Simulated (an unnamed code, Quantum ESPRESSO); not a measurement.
# Band line-up of the CdS/ZnSe(110) superlattice, 5 + 5 layers, a = 5.723 Å, part 2 of 7

Aim: valence and conduction offsets of the CdS/ZnSe(110) superlattice, 5 + 5 layers, a = 5.723 Å from the line-up of mean potentials.

Quantum ESPRESSO 7.5; plane-wave DFT, LDA, GBRV ultrasoft pseudopotentials; cross-check by the unnamed code with PAW datasets.

So far. Step 3 (Self-consistent run of bulk CdS): The run needed 8 iterations to bring the estimated error under 1e-07 Ry.

## 4. Band structure of bulk CdS

The density is frozen and the levels are solved along a path.

Contents of a.bands.in:

```
&control
  prefix = 'a.bands'
  outdir = './out'
  pseudo_dir = './pseudo'
  calculation = 'bands'
/
&system
  ibrav = 0
  nat = 4
  ntyp = 2
  ecutwfc = 40
  ecutrho = 200
  occupations = 'smearing'
  smearing = 'fd'
  degauss = 0.002
  nbnd = 26
/
&electrons
  conv_thr = 1e-07
  mixing_beta = 0.5
  electron_maxstep = 120
/
ATOMIC_SPECIES
  Cd  112.4140  cd_lda_v1.uspp.F.UPF
  S   32.0600  s_lda_v1.4.uspp.F.UPF
CELL_PARAMETERS angstrom
  5.72300000000000 0.00000000000000 0.00000000000000
  0.00000000000000 4.04677210873061 0.00000000000000
  0.00000000000000 0.00000000000000 4.04677210873061
ATOMIC_POSITIONS crystal
  Cd  0.000000000000 0.000000000000 0.000000000000
  S   0.250000000000 0.500000000000 0.000000000000
  Cd  0.500000000000 0.500000000000 0.500000000000
  S   0.750000000000 0.000000000000 0.500000000000
K_POINTS crystal_b
6
  0.0000000000 0.0000000000 0.0000000000 20
  1.0000000000 0.0000000000 0.0000000000 1
  0.0000000000 0.0000000000 0.0000000000 20
  0.5000000000 0.0000000000 0.5000000000 1
  0.0000000000 0.0000000000 0.0000000000 20
  0.0000000000 0.5000000000 0.5000000000 1
```

On the command line:

```console
> cp -r out/a.save out/a.bands.save
> cp out/a.xml out/a.bands.xml
> OMP_NUM_THREADS=1 mpirun -n 4 pw.x -nk 4 -in a.bands.in > a.bands.out
```

Log:

```text
[banner, memory and clock lines left out]
Program PWSCF v.7.5 starts

          URL

     Atomic positions and unit cell read from directory:
     ./out/a.bands.save/

     Found identity + ( -0.5000 -0.5000 -0.5000) symmetry
     This is a supercell, fractional translations are disabled
     Message from routine setup:
     using ibrav=0 with symmetry is DISCOURAGED, use correct ibrav instead

     G-vector sticks info

     bravais-lattice index     =            0
     lattice parameter (alat)  =      10.8149  a.u.
     unit-cell volume          =     632.4670 (a.u.)^3
     number of atoms/cell      =            4
     number of atomic types    =            2
     number of electrons       =        36.00
     number of Kohn-Sham states=           26
     kinetic-energy cutoff     =      40.0000  Ry
     charge density cutoff     =     200.0000  Ry
     Exchange-correlation=  SLA  PZ   NOGX NOGC
                           (   1   1   0   0   0   0   0)

     celldm(1)=  10.814903  celldm(2)=   0.000000  celldm(3)=   0.000000
     celldm(4)=   0.000000  celldm(5)=   0.000000  celldm(6)=   0.000000

     crystal axes: (cart. coord. in units of alat)
               a(1) = (   1.000000   0.000000   0.000000 )
               a(2) = (   0.000000   0.707107   0.000000 )
               a(3) = (   0.000000   0.000000   0.707107 )

     reciprocal axes: (cart. coord. in units 2 pi/alat)
               b(1) = (  1.000000  0.000000  0.000000 )
               b(2) = (  0.000000  1.414214  0.000000 )
               b(3) = (  0.000000  0.000000  1.414214 )

     PseudoPot. # 1 for Cd read from file:
     ./pseudo/cd_lda_v1.uspp.F.UPF
     Pseudo is Ultrasoft + core correction, Zval = 12.0
     Generated by new atomic code, or converted to UPF format
     Using radial grid of  889 points,  6 beta functions with:
                l(1) =   0
                l(2) =   0
                l(3) =   1
                l(4) =   1
                l(5) =   2
                l(6) =   2
     Q(r) pseudized with  6 coefficients,  rinner =    1.000   1.000   1.000
                                                       1.000   1.000

     PseudoPot. # 2 for S  read from file:
     ./pseudo/s_lda_v1.4.uspp.F.UPF
     Pseudo is Ultrasoft + core correction, Zval =  6.0
     Generated by new atomic code, or converted to UPF format
     Using radial grid of  907 points,  6 beta functions with:
                l(1) =   0
                l(2) =   0
                l(3) =   1
                l(4) =   1
                l(5) =   2
                l(6) =   2
     Q(r) pseudized with  8 coefficients,  rinner =    1.300   1.300   1.300
                                                       1.300   1.300

     atomic species   valence    mass     pseudopotential
     Cd               12.00   112.41400     Cd( 1.00)
     S                 6.00    32.06000     S ( 1.00)

      8 Sym. Ops. (no inversion) found

   Cartesian axes

     site n.     atom                  positions (alat units)
         1        Cd     tau(   1) = (   0.0000000   0.0000000   0.0000000  )
         2        S      tau(   2) = (   0.2500000   0.3535534   0.0000000  )
         3        Cd     tau(   3) = (   0.5000000   0.3535534   0.3535534  )
         4        S      tau(   4) = (   0.7500000   0.0000000   0.3535534  )

     number of k points=    63  Fermi-Dirac smearing, width (Ry)=  0.0020
                       cart. coord. in units 2pi/alat
        k(    1) = (   0.0000000   0.0000000   0.0000000), wk =   0.0317460
        k(    2) = (   0.0500000   0.0000000   0.0000000), wk =   0.0317460
        k(    3) = (   0.1000000   0.0000000   0.0000000), wk =   0.0317460
        k(    4) = (   0.1500000   0.0000000   0.0000000), wk =   0.0317460
        k(    5) = (   0.2000000   0.0000000   0.0000000), wk =   0.0317460
        k(    6) = (   0.2500000   0.0000000   0.0000000), wk =   0.0317460
        k(    7) = (   0.3000000   0.0000000   0.0000000), wk =   0.0317460
        k(    8) = (   0.3500000   0.0000000   0.0000000), wk =   0.0317460
        k(    9) = (   0.4000000   0.0000000   0.0000000), wk =   0.0317460
        k(   10) = (   0.4500000   0.0000000   0.0000000), wk =   0.0317460
        k(   11) = (   0.5000000   0.0000000   0.0000000), wk =   0.0317460
        k(   12) = (   0.5500000   0.0000000   0.0000000), wk =   0.0317460
        k(   13) = (   0.6000000   0.0000000   0.0000000), wk =   0.0317460
        k(   14) = (   0.6500000   0.0000000   0.0000000), wk =   0.0317460
        k(   15) = (   0.7000000   0.0000000   0.0000000), wk =   0.0317460
        k(   16) = (   0.7500000   0.0000000   0.0000000), wk =   0.0317460
        k(   17) = (   0.8000000   0.0000000   0.0000000), wk =   0.0317460
        k(   18) = (   0.8500000   0.0000000   0.0000000), wk =   0.0317460
        k(   19) = (   0.9000000   0.0000000   0.0000000), wk =   0.0317460
        k(   20) = (   0.9500000   0.0000000   0.0000000), wk =   0.0317460
        k(   21) = (   1.0000000   0.0000000   0.0000000), wk =   0.0317460
        k(   22) = (   0.0000000   0.0000000   0.0000000), wk =   0.0317460
        k(   23) = (   0.0250000   0.0000000   0.0353553), wk =   0.0317460
        k(   24) = (   0.0500000   0.0000000   0.0707107), wk =   0.0317460
        k(   25) = (   0.0750000   0.0000000   0.1060660), wk =   0.0317460
        k(   26) = (   0.1000000   0.0000000   0.1414214), wk =   0.0317460
        k(   27) = (   0.1250000   0.0000000   0.1767767), wk =   0.0317460
        k(   28) = (   0.1500000   0.0000000   0.2121320), wk =   0.0317460
        k(   29) = (   0.1750000   0.0000000   0.2474874), wk =   0.0317460
        k(   30) = (   0.2000000   0.0000000   0.2828427), wk =   0.0317460
        k(   31) = (   0.2250000   0.0000000   0.3181981), wk =   0.0317460
        k(   32) = (   0.2500000   0.0000000   0.3535534), wk =   0.0317460
        k(   33) = (   0.2750000   0.0000000   0.3889087), wk =   0.0317460
        k(   34) = (   0.3000000   0.0000000   0.4242641), wk =   0.0317460
        k(   35) = (   0.3250000   0.0000000   0.4596194), wk =   0.0317460
        k(   36) = (   0.3500000   0.0000000   0.4949747), wk =   0.0317460
        k(   37) = (   0.3750000   0.0000000   0.5303301), wk =   0.0317460
        k(   38) = (   0.4000000   0.0000000   0.5656854), wk =   0.0317460
        k(   39) = (   0.4250000   0.0000000   0.6010408), wk =   0.0317460
        k(   40) = (   0.4500000   0.0000000   0.6363961), wk =   0.0317460
        k(   41) = (   0.4750000   0.0000000   0.6717514), wk =   0.0317460
        k(   42) = (   0.5000000   0.0000000   0.7071068), wk =   0.0317460
        k(   43) = (   0.0000000   0.0000000   0.0000000), wk =   0.0317460
[...]
13.3251  13.6391

          k = 0.4000 0.0000 0.5657 (  2723 PWs)   bands (ev):

    -6.1984  -6.1350  -1.7416  -1.7416  -1.7259  -1.7071  -1.2944  -1.2693
    -1.2693  -1.2554  -1.1120  -0.8646   1.3331   1.6889   4.8646   5.1051
     5.3194   5.3194   8.9262   9.3662  12.3473  12.9595  12.9595  13.1409
    13.1828  13.6532

          k = 0.4250 0.0000 0.6010 (  2717 PWs)   bands (ev):

    -6.1774  -6.1412  -1.7379  -1.7379  -1.7293  -1.7184  -1.2790  -1.2646
    -1.2646  -1.2565  -1.0198  -0.8665   1.2744   1.4882   5.0165   5.1640
     5.2867   5.2867   8.9255   9.1889  12.5354  12.9440  12.9440  13.0695
    13.2781  13.6305

          k = 0.4500 0.0000 0.6364 (  2725 PWs)   bands (ev):

    -6.1620  -6.1458  -1.7354  -1.7354  -1.7316  -1.7267  -1.2675  -1.2610
    -1.2610  -1.2573  -0.9416  -0.8678   1.2310   1.3315   5.1375   5.2076
     5.2629   5.2629   8.9235   9.0463  12.7144  12.9313  12.9313  12.9871
    13.3828  13.5749

          k = 0.4750 0.0000 0.6718 (  2722 PWs)   bands (ev):

    -6.1526  -6.1485  -1.7338  -1.7338  -1.7329  -1.7317  -1.2604  -1.2588
    -1.2587  -1.2578  -0.8880  -0.8686   1.2043   1.2304   5.2162   5.2345
     5.2484   5.2484   8.9218   8.9534  12.8590  12.9230  12.9231  12.9370
    13.4482  13.5060

          k = 0.5000 0.0000 0.7071 (  2700 PWs)   bands (ev):

    -6.1494  -6.1494  -1.7334  -1.7334  -1.7332  -1.7332  -1.2580  -1.2580
    -1.2578  -1.2577  -0.8688  -0.8687   1.1953   1.1953   5.2435   5.2435
     5.2436   5.2436   8.9211   8.9211  12.9202  12.9202  12.9202  12.9202
    13.4704  13.4704

          k = 0.0000 0.0000 0.0000 (  2725 PWs)   bands (ev):

    -6.6616  -5.9914  -1.8736  -1.8736  -1.8736  -1.6558  -1.4582  -1.4582
    -1.3033  -1.3033  -1.1975  -0.8039   1.7697   3.9537   3.9537   6.1166
     6.1167   6.1167   7.0625   9.3209  10.3097  12.3911  12.3911  12.3911
    15.2589  16.9556

          k = 0.0000 0.0354 0.0354 (  2721 PWs)   bands (ev):

    -6.6574  -5.9915  -1.8722  -1.8715  -1.8714  -1.6546  -1.4619  -1.4570
    -1.3043  -1.3027  -1.1988  -0.7974   1.7700   3.9409   3.9457   6.0217
     6.0997   6.0998   7.1626   9.3545  10.3342  12.3553  12.4121  12.4121
    15.2302  16.7979

          k = 0.0000 0.0707 0.0707 (  2717 PWs)   bands (ev):

    -6.6451  -5.9916  -1.8680  -1.8652  -1.8652  -1.6512  -1.4721  -1.4533
    -1.3071  -1.3008  -1.2027  -0.7785   1.7710   3.9042   3.9224   5.8062
     6.0500   6.0500   7.3932   9.4536  10.4061  12.2531  12.4744  12.4744
    15.1469  16.4325

          k = 0.0000 0.1061 0.1061 (  2711 PWs)   bands (ev):

    -6.6250  -5.9919  -1.8608  -1.8548  -1.8548  -1.6462  -1.4872  -1.4469
    -1.3115  -1.2976  -1.2094  -0.7501   1.7724   3.8481   3.8865   5.5469
     5.9699   5.9700   7.6758   9.6135  10.5215  12.0976  12.5758  12.5759
    15.0162  15.9798

          k = 0.0000 0.1414 0.1414 (  2705 PWs)   bands (ev):

    -6.5974  -5.9922  -1.8503  -1.8403  -1.8403  -1.6400  -1.5050  -1.4378
    -1.3172  -1.2934  -1.2186  -0.7153   1.7743   3.7790   3.8420   5.2732
     5.8634   5.8635   7.9783   9.8271  10.6734  11.9047  12.7134  12.7135
    14.8481  15.4920

          k = 0.0000 0.1768 0.1768 (  2705 PWs)   bands (ev):

    -6.5630  -5.9925  -1.8361  -1.8222  -1.8221  -1.6336  -1.5232  -1.4258
    -1.3240  -1.2880  -1.2304  -0.6780   1.7765   3.7044   3.7936   4.9954
     5.7351   5.7351   8.2868  10.0852  10.8528  11.6898  12.8836  12.8837
    14.6541  14.9944

          k = 0.0000 0.2121 0.2121 (  2705 PWs)   bands (ev):

    -6.5228  -5.9928  -1.8181  -1.8005  -1.8005  -1.6275  -1.5401  -1.4111
    -1.3310  -1.2817  -1.2444  -0.6415   1.7788   3.6316   3.7459   4.7174
     5.5898   5.5899   8.5918  10.3770  11.0475  11.4656  13.0828  13.0829
    14.4475  14.5045

          k = 0.0000 0.2475 0.2475 (  2689 PWs)   bands (ev):

    -6.4775  -5.9931  -1.7959  -1.7756  -1.7756  -1.6223  -1.5543  -1.3942
    -1.3372  -1.2746  -1.2604  -0.6091   1.7810   3.5674   3.7037   4.4407
     5.4327   5.4328   8.8844  10.6873  11.2414  11.2427  13.3076  13.3076
    14.0396  14.2446

          k = 0.0000 0.2828 0.2828 (  2693 PWs)   bands (ev):

    -6.4285  -5.9934  -1.7700  -1.7481  -1.7480  -1.6184  -1.5651  -1.3763
    -1.3411  -1.2775  -1.2669  -0.5838   1.7827   3.5172   3.6705   4.1660
     5.2683   5.2683   9.1541  10.9908  11.0300  11.4131  13.5549  13.5549
    13.6257  14.0669

          k = 0.0000 0.3182 0.3182 (  2705 PWs)   bands (ev):

    -6.3768  -5.9935  -1.7416  -1.7182  -1.7182  -1.6160  -1.5718  -1.3596
    -1.3406  -1.2934  -1.2590  -0.5676   1.7839   3.4853   3.6494   3.8938
     5.1009   5.1009   9.3879  10.8367  11.2375  11.5350  13.3128  13.8222
    13.8223  13.9415

          k = 0.0000 0.3536 0.3536 (  2703 PWs)   bands (ev):

    -6.3240  -5.9936  -1.7126  -1.6867  -1.6867  -1.6152  -1.5740  -1.3514
    -1.3325  -1.3012  -1.2507  -0.5620   1.7843   3.4744   3.6248   3.6422
     4.9344   4.9345   9.5690  10.6735  11.3397  11.5798  13.1886  13.8956
    14.1073  14.1074

          k = 0.0000 0.3889 0.3889 (  2697 PWs)   bands (ev):

    -6.2712  -5.9935  -1.6860  -1.6541  -1.6541  -1.6160  -1.5718  -1.3596
    -1.3128  -1.2934  -1.2424  -0.5676   1.7839   3.3600   3.4853   3.6494
     4.7725   4.7726   9.6794  10.5529  11.2375  11.5350  13.3128  13.9415
    14.2544  14.4082

          k = 0.0000 0.4243 0.4243 (  2701 PWs)   bands (ev):

    -6.2199  -5.9934  -1.6655  -1.6213  -1.6213  -1.6184  -1.5651  -1.3763
    -1.2782  -1.2774  -1.2342  -0.5838   1.7828   3.1009   3.5172   3.6705
     4.6183   4.6184   9.7098  10.4814  10.9908  11.4131  13.6257  14.0669
    14.2458  14.7228

          k = 0.0000 0.4596 0.4596 (  2693 PWs)   bands (ev):

    -6.1713  -5.9931  -1.6524  -1.6223  -1.5891  -1.5891  -1.5543  -1.3942
    -1.2604  -1.2269  -1.2265  -0.6091   1.7810   2.8501   3.5674   3.7036
     4.4748   4.4749   9.6755  10.4462  10.6873  11.2414  14.0396  14.2447
    14.3114  15.0490

          k = 0.0000 0.4950 0.4950 (  2701 PWs)   bands (ev):

    -6.1267  -5.9928  -1.6463  -1.6275  -1.5586  -1.5586  -1.5401  -1.4111
    -1.2444  -1.2194  -1.1610  -0.6415   1.7789   2.6108   3.6316   3.7459
     4.3446   4.3446   9.6076  10.3770  10.4242  11.0475  14.4375  14.4475
    14.5045  15.3838

          k = 0.0000 0.5303 0.5303 (  2709 PWs)   bands (ev):

    -6.0872  -5.9925  -1.6453  -1.6336  -1.5306  -1.5306  -1.5232  -1.4258
    -1.2304  -1.2131  -1.0848  -0.6780   1.7766   2.3877   3.7044   3.7935
     4.2299   4.2300   9.5311  10.0852  10.4016  10.8528  14.6047  14.6541
    14.9944  15.7231

          k = 0.0000 0.5657 0.5657 (  2697 PWs)   bands (ev):

    -6.0537  -5.9922  -1.6471  -1.6400  -1.5059  -1.5059  -1.5049  -1.4378
    -1.2187  -1.2076  -1.0045  -0.7153   1.7744   2.1868   3.7790   3.8420
     4.1331   4.1332   9.4598   9.8271  10.3761  10.6734  14.7903  14.8481
    15.4920  16.0600

          k = 0.0000 0.6010 0.6010 (  2691 PWs)   bands (ev):

    -6.0268  -5.9919  -1.6501  -1.6462  -1.4872  -1.4857  -1.4856  -1.4469
    -1.2094  -1.2032  -0.9277  -0.7501   1.7725   2.0157   3.8481   3.8864
     4.0557   4.0558   9.4006   9.6135  10.3505  10.5215  14.9705  15.0162
    15.9798  16.3822

          k = 0.0000 0.6364 0.6364 (  2692 PWs)   bands (ev):

    -6.0073  -5.9916  -1.6529  -1.6512  -1.4721  -1.4706  -1.4706  -1.4533
    -1.2027  -1.2000  -0.8630  -0.7786   1.7710   1.8833   3.9042   3.9223
     3.9994   3.9995   9.3567   9.4536  10.3290  10.4061  15.1220  15.1469
    16.4325  16.6674

          k = 0.0000 0.6718 0.6718 (  2708 PWs)   bands (ev):

    -5.9954  -5.9915  -1.6550  -1.6546  -1.4619  -1.4613  -1.4613  -1.4570
    -1.1988  -1.1980  -0.8194  -0.7974   1.7701   1.7989   3.9409   3.9456
     3.9652   3.9652   9.3299   9.3545  10.3147  10.3342  15.2232  15.2302
    16.7979  16.8763

          k = 0.0000 0.7071 0.7071 (  2724 PWs)   bands (ev):

    -5.9914  -5.9914  -1.6558  -1.6557  -1.4584  -1.4582  -1.4582  -1.4581
    -1.1975  -1.1974  -0.8039  -0.8039   1.7697   1.7698   3.9537   3.9537
     3.9537   3.9538   9.3209   9.3209  10.3097  10.3097  15.2589  15.2589
    16.9556  16.9556

     XML data file, pseudopotentials, collected wavefunctions

```

Read from the output:

| Item | Value |
| --- | --- |
| valence top, on the run's zero | 6.117 eV |
| conduction bottom, on the run's zero | 7.063 eV |
| gap by band count | 0.9458 eV |

Band numbers count within the set of bands kept for display; the cell holds two formula units, so the X point along 001 folds onto the zone centre. Electronic bands along the path, in eV, zero at the Fermi level, which the smearing puts inside the gap; v1 is the highest filled band, c1 the lowest empty one:

| point | v4 | v3 | v2 | v1 | c1 | c2 | c3 | c4 |
| --- | --- | --- | --- | --- | --- | --- | --- | --- |
| L | -1.36 | -1.36 | -1.36 | -1.36 | 2.31 | 2.31 | 6.31 | 6.31 |
| halfway | -2.74 | -2.05 | -0.95 | -0.95 | 2.13 | 3.53 | 4.87 | 5.59 |
| Γ | -2.65 | -0.49 | -0.49 | -0.49 | 0.45 | 2.71 | 3.70 | 5.78 |
| halfway | -2.98 | -2.97 | -1.67 | -1.67 | 2.96 | 4.07 | 4.73 | 4.97 |
| X | -2.65 | -2.65 | -2.65 | -2.65 | 2.71 | 2.71 | 3.70 | 3.70 |

## 5. Potential by pp.x of bulk CdS

plot_num = 11 writes the bare and Hartree potential, whose mean serves as the common reference.

Contents of a.pot.in:

```
&inputpp
  prefix = 'a'
  outdir = './out'
  filplot = 'a.pot.dat'
  plot_num = 11
/
```

On the command line:

```console
> OMP_NUM_THREADS=1 mpirun -n 4 pp.x -in a.pot.in > a.pot.out
```

Log:

```text
[banner, memory and clock lines left out]
Program POST-PROC v.7.5 starts

          URL

     ./out/a.save/

     IMPORTANT: XC functional enforced from input :
     Exchange-correlation= PZ
                           (   1   1   0   0   0   0   0)
     Any further DFT definition will be discarded
     Please, verify this is what you really want

     Check: negative core charge=   -0.000001

     negative rho (up, down):  3.855E-02 0.000E+00

     Calling punch_plot, plot_num =  11
     Writing data to file  a.pot.dat
     Message from routine chdens:
     namelist plot not found or invalid, exiting
```

Electrostatic potential energy of an electron; zero at the Fermi level, which the smearing puts inside the gap. Potential energy, planar mean against z:

| z (Å) | potential energy, planar mean (eV) |
| --- | --- |
| 0.00 | -7.97 |
| 0.11 | -7.66 |
| 0.22 | -6.78 |
| 0.45 | -3.91 |
| 0.56 | -2.31 |
| 0.67 | -0.889 |
| 0.79 | 0.199 |
| 0.90 | 0.900 |
| 1.12 | 0.900 |
| 1.24 | 0.199 |
| 1.35 | -0.889 |
| 1.46 | -2.31 |
| 1.57 | -3.91 |
| 1.80 | -6.78 |
| 1.91 | -7.66 |
| 2.02 | -7.97 |
| 2.14 | -7.66 |
| 2.36 | -5.47 |
| 2.47 | -3.91 |
| 2.59 | -2.31 |
| 2.70 | -0.889 |
| 2.81 | 0.199 |
| 3.04 | 1.15 |
| 3.15 | 0.900 |
| 3.26 | 0.199 |
| 3.37 | -0.889 |
| 3.48 | -2.31 |
| 3.71 | -5.47 |
| 3.82 | -6.78 |
| 3.93 | -7.66 |

## 6. Planar and running averages of bulk CdS

A running mean over one period damps the atomic wiggles and leaves the mean of this pseudopotential's potential.

Contents of a.avg.in:

```
1
a.pot.dat
1.0
40
3
7.6472909743
```

On the command line:

```console
> OMP_NUM_THREADS=1 average.x < a.avg.in > a.avg.out
```

Log:

```text
[banner, memory and clock lines left out]
Program AVERAGE v.7.5 starts

          URL

     Reading header from file  a.pot.dat
     Reading data from file  a.pot.dat
     Output written to file avg.dat

[...]
```

Read from the output:

```
average.x's running mean over the crystal, on the run's own zero                  : 3.349 eV
mean potential by an exact Fourier window over the crystal, on the run's own zero : 3.349 eV
```

Electrostatic potential energy of an electron; zero at the Fermi level, which the smearing puts inside the gap; window 4.0468 Å. The potential energy, running mean stays at -3.26 eV for z from 0 to 3.95 Å.

[end of part 2 of 7]

[Logs are printed without paths, hosts, clocks, repeated set-up lines and the standing remarks that a program may print on its own settings, such as how far it seeks lower states.]

[Hosts, paths, dates, database ids (printed as entryN), source tags and the programs' standing remarks are cut or masked in the printed files.]

[Maps of the electrostatic potential energy from the unnamed code leave out the sawtooth potential of an applied field or a dipole correction, so their vacuum need not be flat; planar profiles and work functions include it.]
